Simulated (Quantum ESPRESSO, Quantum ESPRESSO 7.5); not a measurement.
# Cl-SiSi-Cl chair, 1 layer, stepped through the field along the normal

Wanted: a table for Cl-SiSi-Cl chair, 1 layer against the field along the normal, and what can be fitted to it.

Main program and level: Quantum ESPRESSO 7.5; plane-wave DFT, PBE, GBRV ultrasoft pseudopotentials (geometry by pw.x at PBE-D3(BJ), GBRV ultrasoft).

## (1) The structure

The cell holds 4 atoms: 2 Cl and 2 Si. Cell: a = 3.663 Å, b = 3.663 Å, c = 22.000 Å, α = 90.0°, β = 90.0°, γ = 120.0°. Vacuum lies along c.

Set-up: Cell and atoms are relaxed without a field with a D3(BJ) correction and then held. Sawtooth field with dipole correction, 17 Å of vacuum in the starting cell, Fermi-Dirac smearing of 0.002 Ry; bands along a path at each field.

Members -0.05, 0.1, -0.1, 0.2, -0.2, 0.3 and -0.3 took the same steps and show in the table alone.

This sheet is a model structure: its symmetry is held, and its stability is not tested here.

## (2) Variable-cell relaxation of the reference

What the set-up leaves free in this member is relaxed.

Input file ref.relax.in:

```
&control
  prefix = 'ref.relax'
  outdir = './out'
  pseudo_dir = './pseudo'
  nstep = 80
  forc_conv_thr = 0.0004
  calculation = 'vc-relax'
  etot_conv_thr = 1e-06
/
&system
  ibrav = 0
  nat = 4
  ntyp = 2
  ecutwfc = 50
  ecutrho = 250
  vdw_corr = 'grimme-d3'
  dftd3_version = 4
  occupations = 'smearing'
  smearing = 'fd'
  degauss = 0.004
/
&electrons
  conv_thr = 1e-09
  mixing_beta = 0.4
  electron_maxstep = 120
  mixing_mode = 'plain'
/
&ions
/
&cell
  cell_dofree = '2Dxy'
  press_conv_thr = 0.3
/
ATOMIC_SPECIES
  Cl  35.4500  cl_pbe_v1.4.uspp.F.UPF
  Si  28.0850  si_pbe_v1.uspp.F.UPF
CELL_PARAMETERS angstrom
  3.66300000000000 0.00000000000000 0.00000000000000
  -1.83150000000000 3.17225105406240 0.00000000000000
  0.00000000000000 0.00000000000000 22.00000000000000
ATOMIC_POSITIONS crystal
  Cl  0.666666666700 0.333333333300 0.386363636364
  Si  0.666666666700 0.333333333300 0.483181818182
  Si  0.333333333300 0.666666666700 0.516818181818
  Cl  0.333333333300 0.666666666700 0.613636363636
K_POINTS automatic
  12 12 1 0 0 0
```

Launch:

```bash
OMP_NUM_THREADS=1 mpirun -n 4 pw.x -nk 4 -in ref.relax.in > ref.relax.out
```

What it wrote:

```text
Program PWSCF v.7.5 starts
[citation notice left out]

     Parallel version (MPI & OpenMP), running on       4 processor cores
     Number of MPI processes:                 4
     Threads/MPI process:                     1

     MPI processes distributed on     1 nodes
[...]
Current dimensions of program PWSCF are:
     Max number of different atomic species (ntypx) = 10
     Max number of k-points (npk) =  40000
     Max angular momentum in pseudopotentials (lmaxx) =  4
     Message from routine setup:
     using ibrav=0 with symmetry is DISCOURAGED, use correct ibrav instead

     K-points division:     npool     =       4
     Subspace diagonalization in iterative solution of the eigenvalue problem:
     a serial algorithm will be used

     G-vector sticks info
     --------------------
     sticks:   dense  smooth     PW     G-vecs:    dense   smooth      PW
     Sum         823     661    199               115127    82483   13259

     Using Slab Decomposition

     bravais-lattice index     =            0
     lattice parameter (alat)  =       6.9221  a.u.
     unit-cell volume          =    1725.1376 (a.u.)^3
     number of atoms/cell      =            4
     number of atomic types    =            2
     number of electrons       =        22.00
     number of Kohn-Sham states=           15
     kinetic-energy cutoff     =      50.0000  Ry
     charge density cutoff     =     250.0000  Ry
     scf convergence threshold =      1.0E-09
     mixing beta               =       0.4000
     number of iterations used =            8  plain     mixing
     energy convergence thresh.=      1.0E-06
     force convergence thresh. =      4.0E-04
     press convergence thresh. =      3.0E-01
     Exchange-correlation= SLA  PW   PBE  PBE
                           (   1   4   3   4   0   0   0)
     nstep                     =           80

     celldm(1)=   6.922067  celldm(2)=   0.000000  celldm(3)=   0.000000
     celldm(4)=   0.000000  celldm(5)=   0.000000  celldm(6)=   0.000000

     crystal axes: (cart. coord. in units of alat)
               a(1) = (   1.000000   0.000000   0.000000 )
               a(2) = (  -0.500000   0.866025   0.000000 )
               a(3) = (   0.000000   0.000000   6.006006 )

     reciprocal axes: (cart. coord. in units 2 pi/alat)
               b(1) = (  1.000000  0.577350 -0.000000 )
               b(2) = (  0.000000  1.154701  0.000000 )
               b(3) = (  0.000000 -0.000000  0.166500 )

     PseudoPot. # 1 for Cl read from file:
     ./pseudo/cl_pbe_v1.4.uspp.F.UPF
     Pseudo is Ultrasoft + core correction, Zval =  7.0
     Generated by new atomic code, or converted to UPF format
     Using radial grid of  909 points,  6 beta functions with:
                l(1) =   0
                l(2) =   0
                l(3) =   1
                l(4) =   1
                l(5) =   2
                l(6) =   2
     Q(r) pseudized with  8 coefficients,  rinner =    1.300   1.300   1.300
                                                       1.300   1.300

     PseudoPot. # 2 for Si read from file:
     ./pseudo/si_pbe_v1.uspp.F.UPF
     Pseudo is Ultrasoft + core correction, Zval =  4.0
     Generated by new atomic code, or converted to UPF format
     Using radial grid of  899 points,  6 beta functions with:
                l(1) =   0
                l(2) =   0
                l(3) =   1
                l(4) =   1
                l(5) =   2
                l(6) =   2
     Q(r) pseudized with  8 coefficients,  rinner =    0.900   0.900   0.900
                                                       0.900   0.900

     atomic species   valence    mass     pseudopotential
     Cl                7.00    35.45000     Cl( 1.00)
     Si                4.00    28.08500     Si( 1.00)

     12 Sym. Ops., with inversion, found

   Cartesian axes

     site n.     atom                  positions (alat units)
         1        Cl     tau(   1) = (   0.5000000   0.2886751   2.3205023  )
         2        Si     tau(   2) = (   0.5000000   0.2886751   2.9019929  )
         3        Si     tau(   3) = (  -0.0000000   0.5773503   3.1040131  )
         4        Cl     tau(   4) = (  -0.0000000   0.5773503   3.6855037  )

     --------------------------------------------
     DFT-D3 Dispersion Correction (3-body terms):
     --------------------------------------------
       Reference C6 values for interpolation:

         atom   Coordination number   C6
         Si         0.000           635.71
         Si         0.951           540.53
         Si         1.944           466.25
         Si         2.941           443.01
         Si         3.868           299.55
         Cl         0.000           184.69
         Cl         0.997           180.80

       Values used:

         atom   Coordination number  R0_AB[au]  C6      C8
         Cl         1.142            2.933    180.82   7544.44
         Si         4.141            3.583    300.07  21463.35
         Si         4.141            3.583    300.07  21463.35
         Cl         1.142            2.933    180.82   7544.44

         Molecular C6 ( Ry / a.u.^6 ) =      3751.30

     number of k points=    19  Fermi-Dirac smearing, width (Ry)=  0.0040
                       cart. coord. in units 2pi/alat
        k(    1) = (   0.0000000   0.0000000   0.0000000), wk =   0.0138889
        k(    2) = (   0.0000000   0.0962250   0.0000000), wk =   0.0833333
        k(    3) = (   0.0000000   0.1924501   0.0000000), wk =   0.0833333
        k(    4) = (   0.0000000   0.2886751   0.0000000), wk =   0.0833333
        k(    5) = (   0.0000000   0.3849002   0.0000000), wk =   0.0833333
        k(    6) = (   0.0000000   0.4811252   0.0000000), wk =   0.0833333
        k(    7) = (   0.0000000  -0.5773503   0.0000000), wk =   0.0416667
        k(    8) = (   0.0833333   0.1443376   0.0000000), wk =   0.0833333
        k(    9) = (   0.0833333   0.2405626   0.0000000), wk =   0.1666667
        k(   10) = (   0.0833333   0.3367877   0.0000000), wk =   0.1666667
[...]
k(   19) = (   0.3333333   0.5773503   0.0000000), wk =   0.0277778

     Dense  grid:   115127 G-vectors     FFT dimensions: (  36,  36, 216)

     Smooth grid:    82483 G-vectors     FFT dimensions: (  32,  32, 192)

     Estimated max dynamical RAM per process >     189.83 MB

     Estimated total dynamical RAM >     674.98 MB

     Initial potential from superposition of free atoms

     starting charge      21.9986, renormalised to      22.0000

     negative rho (up, down):  3.002E-02 0.000E+00
[...]
density =      0.80466 g/cm^3

CELL_PARAMETERS (angstrom)
   3.709912851   0.000000000   0.000000000
  -1.854956426   3.212878775   0.000000000
   0.000000000   0.000000000  22.000000000

ATOMIC_POSITIONS (crystal)
Cl               0.6666666667        0.3333333333        0.3877219480
Si               0.6666666667        0.3333333333        0.4809260325
Si               0.3333333333        0.6666666667        0.5190739675
Cl               0.3333333333        0.6666666667        0.6122780520

[...]
NEW-OLD atomic charge density approx. for the potential
     New effective cutoffs (rho, wfc):  248.76   49.95

     negative rho (up, down):  2.844E-02 0.000E+00

     total cpu time spent up to now is       63.4 secs

     per-process dynamical memory:   102.4 Mb

     Self-consistent Calculation

     iteration #  1     ecut=    50.00 Ry     beta= 0.40
     Davidson diagonalization with overlap
     ethr =  1.00E-06,  avg # of iterations =  6.9

     negative rho (up, down):  2.846E-02 0.000E+00

     total cpu time spent up to now is       66.7 secs

     total energy              =     -86.01218032 Ry
     estimated scf accuracy    <       0.00047333 Ry

[...]
iteration #  8     ecut=    50.00 Ry     beta= 0.40
[...]
negative rho (up, down):  2.854E-02 0.000E+00

[...]
End of self-consistent calculation

[...]
the Fermi energy is    -1.3517 ev

!    total energy              =     -86.01230984 Ry
     estimated scf accuracy    <          2.3E-11 Ry
     smearing contrib. (-TS)   =      -0.00000040 Ry
     internal energy E=F+TS    =     -86.01230944 Ry

     The total energy is F=E-TS. E is the sum of the following terms:
     one-electron contribution =    -461.51297576 Ry
     hartree contribution      =     235.08833019 Ry
     xc contribution           =     -27.58420838 Ry
     ewald contribution        =     168.05229103 Ry
     DFT-D3 Dispersion         =      -0.05574651 Ry

     convergence has been achieved in   8 iterations

     negative rho (up, down):  2.854E-02 0.000E+00

     Forces acting on atoms (cartesian axes, Ry/au):

     atom    1 type  1   force =    -0.00000000    0.00000000   -0.00803423
     atom    2 type  2   force =     0.00000000    0.00000000    0.01796347
     atom    3 type  2   force =    -0.00000000   -0.00000000   -0.01796347
     atom    4 type  1   force =     0.00000000    0.00000000    0.00803423

     Total force =     0.027829     Total SCF correction =     0.000009

     Computing stress (Cartesian axis) and pressure

     negative rho (up, down):  2.854E-02 0.000E+00
          total   stress  (Ry/bohr**3)                   (kbar)     P=       13.22
   0.00012192  -0.00000000  -0.00000000           17.94       -0.00       -0.00
   0.00000000   0.00012192  -0.00000000            0.00       17.94       -0.00
   0.00000000   0.00000000   0.00002586            0.00        0.00        3.80

     Energy error            =      3.6E-03 Ry
     Gradient error          =      1.8E-02 Ry/Bohr
     Cell gradient error     =      1.8E+01 kbar

     number of scf cycles    =   3
     number of bfgs steps    =   2

     enthalpy           old  =     -86.0087579146 Ry
     enthalpy           new  =     -86.0123098419 Ry

     CASE: enthalpy          _new < enthalpy          _old

     new trust radius        =       0.0781082075 bohr
     new conv_thr            =       0.0000000004 Ry

     new unit-cell volume =   1802.61913 a.u.^3 (   267.12060 Ang^3 )
     density =      0.78992 g/cm^3

CELL_PARAMETERS (angstrom)
   3.744355118   0.000000000   0.000000000
  -1.872177559   3.242706653   0.000000000
   0.000000000   0.000000000  22.000000000

ATOMIC_POSITIONS (crystal)
Cl               0.6666666667        0.3333333333        0.3878670832
Si               0.6666666667        0.3333333333        0.4808644989
Si               0.3333333333        0.6666666667        0.5191355011
Cl               0.3333333333        0.6666666667        0.6121329168

[...]
NEW-OLD atomic charge density approx. for the potential
     New effective cutoffs (rho, wfc):  248.39   49.92

     negative rho (up, down):  2.853E-02 0.000E+00

     total cpu time spent up to now is       84.9 secs

     per-process dynamical memory:   102.4 Mb

[...]
!    total energy              =     -86.01552986 Ry
[...]
Total force =     0.042645     Total SCF correction =     0.000011
[...]
number of bfgs steps    =   3
[...]
new trust radius        =       0.0859190283 bohr
[...]
!    total energy              =     -86.01878660 Ry
[...]
Total force =     0.040261     Total SCF correction =     0.000052
[...]
number of bfgs steps    =   4
[...]
new trust radius        =       0.1288785425 bohr
[...]
!    total energy              =     -86.02226185 Ry
[...]
Total force =     0.025929     Total SCF correction =     0.000029
[...]
number of bfgs steps    =   5
[...]
new trust radius        =       0.1172200279 bohr
[...]
!    total energy              =     -86.02360490 Ry
[...]
Total force =     0.011451     Total SCF correction =     0.000069
[...]
number of bfgs steps    =   6
[...]
new trust radius        =       0.0146716470 bohr
[...]
!    total energy              =     -86.02374369 Ry
[...]
Total force =     0.008834     Total SCF correction =     0.000011
[...]
number of bfgs steps    =   7
[...]
new trust radius        =       0.0161388117 bohr
[...]
!    total energy              =     -86.02391965 Ry
[...]
Total force =     0.005657     Total SCF correction =     0.000031
[...]
number of bfgs steps    =   8
[...]
new trust radius        =       0.0124326847 bohr
[...]
!    total energy              =     -86.02398235 Ry
[...]
Total force =     0.003208     Total SCF correction =     0.000015
[...]
number of bfgs steps    =   9
[...]
new trust radius        =       0.0054539188 bohr
[...]
!    total energy              =     -86.02399144 Ry
[...]
Total force =     0.001190     Total SCF correction =     0.000001
[...]
number of bfgs steps    =  10
[...]
new trust radius        =       0.0012584195 bohr
[...]
Self-consistent Calculation

     iteration #  1     ecut=    50.00 Ry     beta= 0.40
     Davidson diagonalization with overlap
     ethr =  1.00E-06,  avg # of iterations =  2.0

     Threshold (ethr) on eigenvalues was too large:
     Diagonalizing with lowered threshold

     Davidson diagonalization with overlap
     ethr =  2.10E-09,  avg # of iterations =  2.8

     negative rho (up, down):  2.932E-02 0.000E+00

     total cpu time spent up to now is      284.6 secs

     total energy              =     -86.02399219 Ry
     estimated scf accuracy    <       0.00000065 Ry

     iteration #  2     ecut=    50.00 Ry     beta= 0.40
[...]
negative rho (up, down):  2.932E-02 0.000E+00

[...]
total energy              =     -86.02399237 Ry
     estimated scf accuracy    <       0.00000012 Ry

     iteration #  3     ecut=    50.00 Ry     beta= 0.40
[...]
negative rho (up, down):  2.932E-02 0.000E+00

[...]
[key lines of the parts left out:]
the Fermi energy is    -2.0288 ev
```

Run time: 5.8 min. Hardware: 4 MPI ranks of Intel Xeon Platinum 8375C at 2.90GHz (Ice Lake), shared host; peak memory 0.91 GiB; 22 min of CPU time.

Step by step:

```tsv
step	energy less that of the first step (eV)	largest force (eV/Å)	volume (Å³)
1	0.0000	1.6185	255.64
2	-0.1391	0.3509	258.44
3	-0.1874	0.4619	262.23
4	-0.2313	0.7142	267.12
5	-0.2756	0.6929	272.55
6	-0.3229	0.4684	280.81
7	-0.3411	0.1672	288.42
8	-0.3430	0.1341	289.38
9	-0.3454	0.1019	289.89
10	-0.3463	0.0429	289.49
11	-0.3464	0.0186	289.13
12	-0.3464	0.0036	289.05
13	-0.3474	0.0037	289.05
```

```tsv
cell as run	before	after	change
a (Å)	3.663	3.895	+6.3 %
b (Å)	3.663	3.895	+6.3 %
```

The atoms that moved most (Å, along periodic axes as changes of fractional coordinates times the final cell, across vacuum about the mean position):

```tsv
atom	dx	dy	dz	length
Cl1	0.000	0.000	0.060	0.060
Cl4	0.000	0.000	-0.060	0.060
```

Final coordinates:

```cif
data_structure
_symmetry_space_group_name_H-M 'P 1'
_symmetry_Int_Tables_number 1
_cell_length_a 3.8950
_cell_length_b 3.8950
_cell_length_c 22.0000
_cell_angle_alpha 90.000
_cell_angle_beta 90.000
_cell_angle_gamma 120.000
_cell_volume 289.05
loop_
_atom_site_label
_atom_site_type_symbol
_atom_site_fract_x
_atom_site_fract_y
_atom_site_fract_z
_atom_site_occupancy
Cl1 Cl 0.66667 0.33333 0.38909 1
Si2 Si 0.66667 0.33333 0.48340 1
Si3 Si 0.33333 0.66667 0.51660 1
Cl4 Cl 0.33333 0.66667 0.61091 1
```

 The last row is no step: it is a fresh SCF in the final cell with a new plane-wave basis, -1 meV from the row before.

Numbers from this step:

```
free energy  : -1170.4170 eV
Fermi energy : -2.023 eV
```

[end of part 1 of 4]

[Logs are printed without paths, hosts, clocks, repeated set-up lines and the standing remarks that a program may print on its own settings, such as how far it seeks lower states.]

[Hosts, paths, dates, database ids (printed as entryN), source tags and the programs' standing remarks are cut or masked in the printed files.]

[Maps of the electrostatic potential energy from the unnamed code leave out the sawtooth potential of an applied field or a dipole correction, so their vacuum need not be flat; planar profiles and work functions include it.]
